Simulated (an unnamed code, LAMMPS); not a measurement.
# A ladder of settings on amorphous Hg30S21Se9 (60 atoms), part 2 of 4

Aim: see how far forces, energy and pressure of amorphous Hg30S21Se9 (60 atoms) move when the settings change, and what each change costs. A setting counts as converged where the r.m.s. difference of forces stays under 1 % of the r.m.s. force.

unnamed code; Kohn-Sham DFT, PBE, PAW (set soft_2, large core), plane waves.

The cell: 30 Hg, 21 S and 9 Se. The quench rate of 3 K/ps is many orders above laboratory rates. The network of bonds at the start is that of the classical potential that made the cell. Only the Γ point is sampled in the main run, in a cell whose shortest periodic width is 12 Å. Spin–orbit coupling is left out.

So far. Step 4 (Small-core PAW): Forces differ from the reference by 0.85 meV/Å r.m.s., 0.24 % of their size.

### Step 5. Support functions low

The cell is solved in localised support functions.

This step: Kohn-Sham DFT, PBE, PAW (set soft_2, large core), localised support functions (low) (unnamed code).

File input.yaml:

```yaml
crystal:
  lattice:
    - [11.8949, 0.0, 0.0]
    - [0.0, 11.8949, 0.0]
    - [0.0, 0.0, 11.8949]
  atoms:
    [... the 60 atom lines of step 3 ...]
kpoints:
  mp_grid: { grid: [1, 1, 1] }
hamiltonian:
  xc: pbe
  pseudopotentials: { kind: paw, core: large }
scf:
  occupations: { method: fermi_dirac, width: 0.05 }
  eigensolver: { kind: { support_functions: { accuracy: low } } }
  max_iter: 150
output:
  forces: true
  stress: true
  populations: true
  dos:
    method: { smearing: { sigma: 0.15 } }
    de: 0.1
    projected: { site_lists: { Hg: [Hg], S: [S], Se: [Se] } }
  eigenvalues: true
```

Run with:

```bash
$ dft run input.yaml --threads 4 --pin off --max-ram 8192MiB --backend cpu --events-out ev --progress --plain --runs-dir out
```

Numbers of over 12 decimals in the logs are rounded to 6 here.

Log:

```text
Warning: scf.eigensolver.kind.support_functions: disabling space-group detection — the functions' gradient is summed over unrotated k-points, so no spatial operation reduces the k-mesh or symmetrises the density; time reversal is kept, so that k and −k are solved as one point where they differ and the mesh holds both, and exact exchange and, on two spinor components, a DFT+U term hold to it where the run has them: [...]
settings of this run that can trade accuracy for cost: scf.eigensolver.kind.support_functions; scf.eigensolver.kind.support_functions.accuracy: low [...]
[...]
Crystal: 60 atoms, lattice volume = 1682.993 Å³
Basis set: ecut = 420 eV, 32987 PW (Γ), exchange–correlation on 160×160×160 points (8 copies of the dense FFT grid, shifted against one another)
Bands: 324, of which v1, the nominal top of the filled ones, is band 270 counted from 1 (269 counted from 0)
Symmetry: 1 space group operations
k-points: 1
[...]
SCF iter   1: F=—  HF=-372334.075720 eV  |F-HF|=—  |Δ(HF+E_count)|=         —  Δρ=3.93e-2  dr2=5.52e1  ethr=1.00e-1
[...]
SCF iter  12: F=—  HF=-372402.334032 eV  |F-HF|=—  |Δ(HF+E_count)|=   6.32e-3  Δρ=3.41e-5  dr2=5.83e-5  ethr=5.74e-8  κ⁻¹=2.2e-5(r=7)
SCF iter  13: F=-372402.339051 eV  HF=-372402.339045 eV  |F-HF|=6.55e-6  |Δ(HF+E_count)|=   5.01e-3  Δρ=1.56e-5  dr2=1.03e-5  ethr=1.08e-8
SCF 1 converged in 13 iterations: F = -372402.411104 eV  dr2 = 1.03e-5
[...]
output.dos: on the support functions the solved levels are converged up to 3.383 eV from the Fermi level, so that the curves end at 2.564 eV, below the run's highest bands: a larger scf.n_extra_bands or scf.max_iter (beside forces or a stress its default or more) can extend them
SCF converged after 13 iterations
Stability not checked: this state was not tested for a lower state beside it, because the mixer in use, unlike msr1, does not test its closes by its own steps (another_mixer; see scf.mixing.algorithm and scf.lower_state_search)
Free energy (F): -372402.411104 eV
[...]
Internal energy: -372402.169415 eV  (E = F + TS)
E sigma→0 (E₀):  -372402.290259 eV
Entropy (-TS):   -0.241689 eV (-4.028 meV/atom)
Fermi energy:    6.123210 eV
[...]
Σ components = -372402.411104   (vs F -372402.411104, Δ=0.00e0)
--- Forces (eV/Å), atoms counted from 1 ---
  atom   1  Hg    -0.41010228    -0.06104598    -0.40830161
  atom   2  Hg     0.21540862    -0.13207329    -0.01869984
  atom   3  Hg     0.25528149    -0.03736500    -0.05286662
  atom   4  Hg     0.12835243    -0.29541065     0.27833823
[...]
atom  60  Se    -0.39710370     0.12323593     0.20129101
  max |Σ_I F_I| component: 4.19e-3 eV/Å
--- Stress (GPa, compression-positive) ---
        0.467633      -0.209988      -0.293728
       -0.209987       0.775224       0.303846
       -0.293729       0.303845       1.356732
  P = ⅓ Tr σ = 0.8665 GPa (8.665 kbar)
--- Band table (eV) ---
[...]
--- Löwdin populations: 60 sites ---
  site symbol       q [e]
     0     Hg     11.1009
     1     Hg     11.0633
     2     Hg     11.0538
[...]
59     Se      6.6692
  spilling = 0.010790 (of n_electrons = 540.000000)
[...]
```

Elapsed: 56 s, on 4 threads of AMD EPYC 9R45, shared host; peak memory 2.6 GiB; 3.6 min of CPU time.

The program notes that the band table was not solved further than the SCF left it and it switched symmetry off.

Keys that differ from the reference: support_functions.accuracy = "low" and scf.max_iter = 150.

Forces differ from the reference by 1.1 meV/Å r.m.s., 0.31 % of their size, within a tolerance of 1 %; the energy by -1.6 meV/atom. It took 56 s and 13 cycles; the reference's time can't be set against it, since the two runs asked for unlike analyses.

### Step 6. K-mesh 2×2×2

A denser mesh tests the sampling of the Brillouin zone.

This step: Kohn-Sham DFT, PBE, PAW (set soft_2, large core), plane waves (unnamed code).

input.yaml, the sections that differ from step 5:

```yaml
kpoints:
  mp_grid: { grid: [2, 2, 2] }
scf:
  occupations: { method: fermi_dirac, width: 0.05 }
output:
  forces: true
  stress: true
  populations: true
  dos:
    method: { smearing: { sigma: 0.1 } }
    de: 0.1
    projected: { site_lists: { Hg: [Hg], S: [S], Se: [Se] } }
  eigenvalues: true
# crystal, hamiltonian: as in step 5
```

Log:

```text
[...]
Crystal: 60 atoms, lattice volume = 1682.993 Å³
Basis set: ecut = 420 eV, 32987 PW (Γ), exchange–correlation on 160×160×160 points (8 copies of the dense FFT grid, shifted against one another)
Bands: 330, of which v1, the nominal top of the filled ones, is band 270 counted from 1 (269 counted from 0)
Symmetry: 1 space group operations
[...]
k-points: 8
[...]
SCF iter   1: F=—  HF=-372404.600081 eV  |F-HF|=—  |Δ(HF+E_count)|=         —  Δρ=2.10e-2  dr2=1.72e1  ethr=3.10e-3  ⟨swp⟩=7.8  Hψ=12216  notcnv=0  defer=155
[...]
SCF iter  12: F=—  HF=-372402.005196 eV  |F-HF|=—  |Δ(HF+E_count)|=   2.93e-8  Δρ=2.21e-6  dr2=2.13e-7  ethr=1.50e-10  ⟨swp⟩=2.2  Hψ=4773  notcnv=0  defer=317
SCF iter  13: F=-372402.005196 eV  HF=-372402.005196 eV  |F-HF|=1.53e-8  |Δ(HF+E_count)|=   1.52e-8  Δρ=7.89e-7  dr2=2.32e-8  ethr=1.85e-11  ⟨swp⟩=13.6  Hψ=14364  notcnv=0
SCF 1 converged in 13 iterations: F = -372402.005196 eV  dr2 = 2.32e-8
[...]
SCF converged after 13 iterations
Free energy (F): -372402.005196 eV
[...]
Internal energy: -372401.759654 eV  (E = F + TS)
E sigma→0 (E₀):  -372401.882425 eV
Entropy (-TS):   -0.245542 eV (-4.092 meV/atom)
Fermi energy:    6.134795 eV
[...]
Σ components = -372402.005196   (vs F -372402.005196, Δ=0.00e0)
--- Forces (eV/Å), atoms counted from 1 ---
  atom   1  Hg    -0.35667282    -0.09271935    -0.38665704
  atom   2  Hg     0.23805997     0.05590453    -0.14908532
  atom   3  Hg     0.32489118     0.02045516    -0.09408352
  atom   4  Hg     0.07815595    -0.25461988     0.18578855
[...]
atom  60  Se    -0.51628182     0.03322783     0.25752832
  max |Σ_I F_I| component: 1.45e-5 eV/Å
--- Stress (GPa, compression-positive) ---
        0.465351      -0.157337      -0.210233
       -0.157337       0.846487       0.160711
       -0.210233       0.160711       1.286086
  P = ⅓ Tr σ = 0.8660 GPa (8.660 kbar)
--- Band table (eV; the first three rows and the last of 8) ---
[...]
--- Löwdin populations: 60 sites ---
  site symbol       q [e]
     0     Hg     11.1058
     1     Hg     11.0508
     2     Hg     11.0489
[...]
59     Se      6.6566
  spilling = 0.010854 (of n_electrons = 540.000000)
```

Elapsed: 73 s, on 4 threads; peak memory 6.4 GiB; 4.4 min of CPU time.

The program notes that it cut back its work space to fit the memory limit.

Forces differ from the reference by 74 meV/Å r.m.s., 21 % of their size, far over a tolerance of 1 %; the energy by +5.1 meV/atom. It took 73 s and 13 cycles; the reference's time can't be set against it, since the two runs asked for unlike analyses. This is the tighter run, so the reference isn't converged in this setting (nor is this run shown to be).

### Step 7. Spin polarised

Spin is switched on, but no starting moments are typed.

input.yaml, the sections that differ from step 6:

```yaml
kpoints:
  mp_grid: { grid: [1, 1, 1] }
output:
  forces: true
  stress: true
  populations: true
  dos:
    method: { smearing: { sigma: 0.15 } }
    de: 0.1
    projected: { site_lists: { Hg: [Hg], S: [S], Se: [Se] } }
  eigenvalues: true
magnetization:
  spin_polarized: true
# crystal, hamiltonian, scf: as in step 6
```

Log:

```text
[...]
Crystal: 60 atoms, lattice volume = 1682.993 Å³
Basis set: ecut = 420 eV, 32987 PW (Γ), exchange–correlation on 160×160×160 points (8 copies of the dense FFT grid, shifted against one another)
Bands: 330, of which v1, the nominal top of the filled ones, is band 270 counted from 1 (269 counted from 0)
Symmetry: 1 space group operations
[...]
k-points: 1
[...]
SCF iter   1: F=—  HF=-372404.933255 eV  |F-HF|=—  |Δ(HF+E_count)|=         —  Δρ=1.06e-2 (↑1.06e-2 ↓1.06e-2)  dr2=1.72e1  dr2_m=0.00e0  M=0.000 μB ∫|m|=0.000 μB  β_m=0.30  ethr=3.10e-3  ⟨swp⟩=9.0  Hψ=1611  notcnv=0  defer=20
[...]
spin=Collinear: Resta preconditioning applied to the charge; magnetization (m = ρ↑ − ρ↓) channel mixes plain (no charge-response kernel on spin).
SCF iter   2: F=—  HF=-372403.133148 eV  |F-HF|=—  |Δ(HF+E_count)|=    1.80e0  Δρ=7.30e-3 (↑7.30e-3 ↓7.30e-3)  dr2=4.83e0  dr2_m=0.00e0  M=0.000 μB ∫|m|=0.000 μB  β_m=0.39  ethr=3.10e-3  ⟨swp⟩=1.0  Hψ=380  notcnv=0  defer=24
[...]
spin=Collinear: Kerker preconditioning applied to the charge; magnetization (m = ρ↑ − ρ↓) channel mixes plain (no charge-response kernel on spin).
SCF iter   3: F=—  HF=-372402.607808 eV  |F-HF|=—  |Δ(HF+E_count)|=   5.25e-1  Δρ=4.96e-3 (↑4.96e-3 ↓4.96e-3)  dr2=2.15e0  dr2_m=0.00e0  M=0.000 μB ∫|m|=0.000 μB  β_m=0.64  ethr=8.95e-4  ⟨swp⟩=2.0  Hψ=303  notcnv=0  defer=39
SCF iter   4: F=—  HF=-372402.462241 eV  |F-HF|=—  |Δ(HF+E_count)|=   1.46e-1  Δρ=3.31e-3 (↑3.31e-3 ↓3.31e-3)  dr2=2.81e0  dr2_m=0.00e0  M=0.000 μB ∫|m|=0.000 μB  β_m=0.54  ethr=3.98e-4  ⟨swp⟩=2.0  Hψ=555  notcnv=0  defer=39
[...]
SCF iter  45: F=-372402.355122 eV  HF=-372402.355139 eV  |F-HF|=1.69e-5  |Δ(HF+E_count)|=   8.12e-5  Δρ=2.50e-5 (↑2.50e-5 ↓1.43e-5)  dr2=2.68e-5  dr2_m=4.53e-6  M=0.653 μB ∫|m|=2.080 μB  ethr=1.01e-10  ⟨swp⟩=11.5  Hψ=4844  notcnv=0
[...]
iteration 45: the SCF's residuals had fallen too slowly under its mixing. It goes on by minimising its free energy, and can end on another state than longer mixing would; under `scf.algorithm: density_mixing` no SCF does so, but by `scf.convergence.dm_fallback`
SCF iter  46: F=—  HF=-372402.355168 eV  |F-HF|=—  |Δ(HF+E_count)|=   2.90e-5  Δρ=9.72e-6 (↑9.72e-6 ↓7.68e-6)  dr2=8.83e-6  dr2_m=8.62e-7  M=0.649 μB ∫|m|=2.107 μB  ethr=1.01e-10  ⟨swp⟩=4.0  Hψ=4240  notcnv=0
[...]
SCF iter  51: F=-372402.355175 eV  HF=-372402.355175 eV  |F-HF|=9.90e-9  |Δ(HF+E_count)|=    0.00e0  Δρ=1.59e-7 (↑1.59e-7 ↓1.53e-7)  dr2=1.08e-8  dr2_m=6.46e-11  M=0.641 μB ∫|m|=2.134 μB  ethr=1.98e-12  ⟨swp⟩=2.0  Hψ=1932  notcnv=0
SCF 1 converged in 51 iterations: F = -372402.355175 eV  dr2 = 1.08e-8
[...]
at 8 of the mixer's solves, the last at iteration 43, it left a direction of its history that read negative out of its fit and stepped the other way along it
SCF converged after 51 iterations
Stability not told: the SCF's own minimisation came to no verdict on its close, and a probe of this close did not settle it; the lowest value that the minimisation read is 1.3e-1 (residual 9.2e-2): no lower mode is shown, and none is ruled out
Magnetization: 0.6406 μB (270.3203 up, 269.6797 down)
Absolute magnetization: 2.1371 μB (∫|ρ↑−ρ↓|, with the PAW one-centre terms)
[...]
Per-site moments (μB) at R_I (Å): [(0.00187793, 1.077859), (0.000884948, 1.049899), (-0.000200077, 1.068552), (-0.000231013, 1.082000), (-0.00345518, 1.046607), [...]
Free energy (F): -372402.355175 eV
[...]
Internal energy: -372402.154301 eV  (E = F + TS)
E sigma→0 (E₀):  -372402.254738 eV
Entropy (-TS):   -0.200874 eV (-3.348 meV/atom)
Fermi energy:    6.122060 eV
[...]
Σ components = -372402.355175   (vs F -372402.355175, Δ=0.00e0)
--- Forces (eV/Å), atoms counted from 1 ---
  atom   1  Hg    -0.41273253    -0.06245708    -0.40842737
  atom   2  Hg     0.20755240    -0.13803695    -0.01527505
  atom   3  Hg     0.25636511    -0.01390399    -0.03670689
  atom   4  Hg     0.13194969    -0.29301031     0.28184824
[...]
atom  60  Se    -0.39266873     0.13317672     0.21340090
  max |Σ_I F_I| component: 1.08e-5 eV/Å
--- Stress (GPa, compression-positive) ---
        0.457791      -0.191126      -0.263517
       -0.191126       0.813059       0.280267
       -0.263517       0.280267       1.359850
  P = ⅓ Tr σ = 0.8769 GPa (8.769 kbar)
--- Band table (eV) ---
[...]
--- Löwdin populations: 60 sites ---
  site symbol       q [e]    m [muB]
     0     Hg     11.1008    -0.0000
     1     Hg     11.0663     0.0006
     2     Hg     11.0554    -0.0014
[...]
59     Se      6.6709     0.0128
  spilling = 0.010793 (of n_electrons = 540.000000)
```

Wall time 2.4 min (4 threads); peak memory 3.6 GiB.

The program notes that spin was on with no starting moments and the stability of the SCF solution was not settled.

Forces differ from the reference by 23 meV/Å r.m.s., 6.5 % of their size; the energy by -0.72 meV/atom and the pressure by +0.022 GPa.

Read from the output:

* free energy: -372402.3552 eV
* free energy per atom: -6206.7059 eV/atom
* SCF cycles: 51
* pressure: 0.8769 GPa
* r.m.s. force component: 0.3551 eV/Å
* longest force: 1.434 eV/Å
* Fermi energy: 6.122 eV
* levels partly filled by over 2 per cent: 9
* total moment: 0.6406 μB
* absolute moment: 2.137 μB
* spilling of the projection: 0.01079

Length of the force by element and coordination:

```
element  coordination  atoms  mean length of the force (eV/Å)  spread  least   most
     Hg           all     30                            0.544   0.235  0.176   1.12
     Hg             2      1                            0.538       0  0.538  0.538
     Hg             3     16                            0.485   0.224  0.176  0.947
     Hg             4     12                            0.588   0.223  0.308   1.12
     Hg             5      1                            0.962       0  0.962  0.962
      S           all     21                            0.607   0.294  0.148   1.43
      S             1      1                            0.776       0  0.776  0.776
      S             2      3                            0.809   0.444  0.442   1.43
      S             3      7                            0.617   0.221  0.283  0.850
      S             4      9                            0.489   0.251  0.148   1.03
      S             5      1                            0.818       0  0.818  0.818
     Se           all      9                            0.508   0.184  0.233  0.818
     Se             2      1                            0.391       0  0.391  0.391
     Se             3      2                            0.350   0.117  0.233  0.466
     Se             4      4                            0.585   0.214  0.286  0.818
     Se             5      2                            0.570  0.0082  0.562  0.578
```

Löwdin charges by element and coordination (they lack the spilled electrons, 0.097 e an atom on average):

```
element  coordination  atoms  mean charge (e)  spread   least    most
     Hg           all     30            0.933   0.118   0.670    1.13
     Hg             2      1            0.670       0   0.670   0.670
     Hg             3     16            0.881  0.0639   0.732   0.971
     Hg             4     12             1.02   0.109   0.741    1.13
     Hg             5      1            0.961       0   0.961   0.961
      S           all     21           -0.734   0.146  -0.937  -0.431
      S             1      1           -0.431       0  -0.431  -0.431
      S             2      3           -0.584  0.0707  -0.640  -0.484
      S             3      7           -0.671   0.097  -0.803  -0.498
      S             4      9           -0.852  0.0621  -0.937  -0.734
      S             5      1           -0.865       0  -0.865  -0.865
     Se           all      9           -0.750  0.0964  -0.865  -0.577
     Se             2      1           -0.577       0  -0.577  -0.577
     Se             3      2           -0.691  0.0202  -0.711  -0.671
     Se             4      4           -0.789  0.0861  -0.865  -0.643
     Se             5      2           -0.819  0.0169  -0.836  -0.802
```

Magnetic moments by element and coordination:

| element | coordination | atoms | mean moment (μB) | spread | least | most |
| --- | --- | --- | --- | --- | --- | --- |
| Hg | all | 30 | -6.0e-4 | 0.003 | -0.0106 | 0.0076 |
| Hg | 2 | 1 | -0.0106 | 0 | -0.0106 | -0.0106 |
| Hg | 3 | 16 | -7.0e-4 | 0.0019 | -0.0046 | 0.0019 |
| Hg | 4 | 12 | 1.0e-4 | 0.003 | -0.0047 | 0.0076 |
| Hg | 5 | 1 | 8.0e-4 | 0 | 8.0e-4 | 8.0e-4 |
| S | all | 21 | 0.0209 | 0.113 | -0.142 | 0.455 |
| S | 1 | 1 | 0.455 | 0 | 0.455 | 0.455 |
| S | 2 | 3 | -0.0184 | 0.0375 | -0.0503 | 0.0342 |
| S | 3 | 7 | 0.0048 | 0.0942 | -0.142 | 0.198 |
| S | 4 | 9 | 3.0e-4 | 0.0091 | -0.0207 | 0.0132 |
| S | 5 | 1 | 0.0032 | 0 | 0.0032 | 0.0032 |
| Se | all | 9 | 0.0105 | 0.0164 | -0.0066 | 0.0496 |
| Se | 2 | 1 | 0.0496 | 0 | 0.0496 | 0.0496 |
| Se | 3 | 2 | 0.0121 | 0.0037 | 0.0084 | 0.0159 |
| Se | 4 | 4 | 0.0035 | 0.0117 | -0.0066 | 0.0224 |
| Se | 5 | 2 | 0.003 | 2.0e-4 | 0.0029 | 0.0032 |

States in the cell by windows of 1 eV, zero at the Fermi level; the larger projections on atomic orbitals stand beside the total:

```csv
from (eV),to (eV),total up,total down,Hg d,S p,Hg s,Se p,S s
-14,-13,11.9,11.8,1.1,0.1,2.2,0.1,10.8
-13,-12,14.0,14.2,1.6,0.3,1.3,0.1,18.5
-12,-11,4.1,4.0,0.4,0.2,0.3,0.0,7.1
-11,-8,0.0,0.0,0.0,0.0,0.0,0.0,0.0
-8,-7,41.3,41.3,70.3,6.8,2.0,3.2,0.1
-7,-6,106.2,106.2,198.8,6.2,2.8,2.6,1.2
-6,-5,10.3,10.3,8.5,3.8,5.5,1.8,0.6
-5,-4,15.5,15.5,5.7,9.1,10.0,4.4,1.0
-4,-3,12.7,12.8,2.7,12.3,4.0,5.1,0.6
-3,-2,19.2,18.8,3.6,22.1,1.3,9.3,0.3
-2,-1,22.8,23.0,4.2,25.7,1.9,11.8,0.4
-1,0,12.3,11.8,1.2,14.1,2.5,4.7,0.3
0,1,11.3,12.0,0.6,10.0,6.3,3.6,0.2
1,2,9.4,9.4,0.3,4.8,7.9,3.0,0.3
2,3,9.4,9.4,0.1,5.2,7.4,1.7,0.2
3,4,9.9,9.9,0.1,1.3,1.6,0.7,0.0
```

The levels nearest the highest filled one (over half full), pooled over k-points and spins:

| level less the highest filled one (eV) | occupation |
| --- | --- |
| -0.159 | 0.967 |
| -0.112 | 0.919 |
| -0.0718 | 0.835 |
| -0.0376 | 0.719 |
| -0.0254 | 0.667 |
| 0 | 0.546 |
| 0.0939 | 0.156 |
| 0.106 | 0.126 |
| 0.179 | 0.033 |
| 0.205 | 0.019 |
| 0.221 | 0.014 |
| 0.286 | 0.004 |

### Step 8. Cutoff 600 eV

The basis is enlarged, to see how much basis error the reference still holds. It goes from 420 to 600 eV.

input.yaml, as its differences from that of step 7:

```diff
@@ -19,3 +19,3 @@
   dos:
-    method: { smearing: { sigma: 0.15 } }
+    method: { smearing: { sigma: 0.1 } }
     de: 0.1
@@ -23,3 +23,3 @@
   eigenvalues: true
-magnetization:
-  spin_polarized: true
+basis:
+  ecutwfc: "600 eV"
```

Log:

```text
[...]
Crystal: 60 atoms, lattice volume = 1682.993 Å³
Basis set: ecut = 600 eV, 56115 PW (Γ), exchange–correlation on 192×192×192 points (8 copies of the dense FFT grid, shifted against one another)
Bands: 330, of which v1, the nominal top of the filled ones, is band 270 counted from 1 (269 counted from 0)
Symmetry: 1 space group operations
[...]
k-points: 1
[...]
SCF iter   1: F=—  HF=-372404.989452 eV  |F-HF|=—  |Δ(HF+E_count)|=         —  Δρ=2.11e-2  dr2=1.73e1  ethr=3.10e-3  ⟨swp⟩=8.0  Hψ=1583  notcnv=0  defer=11
[...]
SCF iter  13: F=—  HF=-372402.373741 eV  |F-HF|=—  |Δ(HF+E_count)|=   5.12e-8  Δρ=2.27e-6  dr2=2.18e-7  ethr=2.23e-10  ⟨swp⟩=3.0  Hψ=644  notcnv=0  defer=39
SCF iter  14: F=-372402.373741 eV  HF=-372402.373741 eV  |F-HF|=4.88e-8  |Δ(HF+E_count)|=   6.81e-9  Δρ=1.17e-6  dr2=6.53e-8  ethr=1.85e-11  ⟨swp⟩=14.0  Hψ=1849  notcnv=0
SCF 1 converged in 14 iterations: F = -372402.373741 eV  dr2 = 6.53e-8
[...]
SCF converged after 14 iterations
Free energy (F): -372402.373741 eV
[...]
Internal energy: -372402.130858 eV  (E = F + TS)
E sigma→0 (E₀):  -372402.252299 eV
Entropy (-TS):   -0.242883 eV (-4.048 meV/atom)
Fermi energy:    6.122448 eV
[...]
Σ components = -372402.373741   (vs F -372402.373741, Δ=0.00e0)
--- Forces (eV/Å), atoms counted from 1 ---
  atom   1  Hg    -0.40882779    -0.06196247    -0.40828364
  atom   2  Hg     0.21583950    -0.13347882    -0.01893600
  atom   3  Hg     0.25638409    -0.03782553    -0.05317253
  atom   4  Hg     0.12822998    -0.29393342     0.27818097
[...]
atom  60  Se    -0.39878263     0.12312544     0.20179816
  max |Σ_I F_I| component: 2.46e-5 eV/Å
--- Stress (GPa, compression-positive) ---
        0.452814      -0.209808      -0.292796
       -0.209808       0.760064       0.303105
       -0.292796       0.303105       1.340542
  P = ⅓ Tr σ = 0.8511 GPa (8.511 kbar)
--- Band table (eV) ---
[...]
--- Löwdin populations: 60 sites ---
  site symbol       q [e]
     0     Hg     11.1009
     1     Hg     11.0632
     2     Hg     11.0538
[...]
59     Se      6.6690
  spilling = 0.010801 (of n_electrons = 540.000000)
```

It took 14 s on 4 threads; peak memory 3 GiB; 52 s of CPU time.

Forces differ from the reference by 0.29 meV/Å r.m.s., 0.083 % of their size, well within a tolerance of 1 %; the energy by -1.0 meV/atom.

[end of part 2 of 4]

[Logs are printed without paths, hosts, clocks, repeated set-up lines and the standing remarks that a program may print on its own settings, such as how far it seeks lower states.]

[Hosts, paths, dates, database ids (printed as entryN), source tags and the programs' standing remarks are cut or masked in the printed files.]
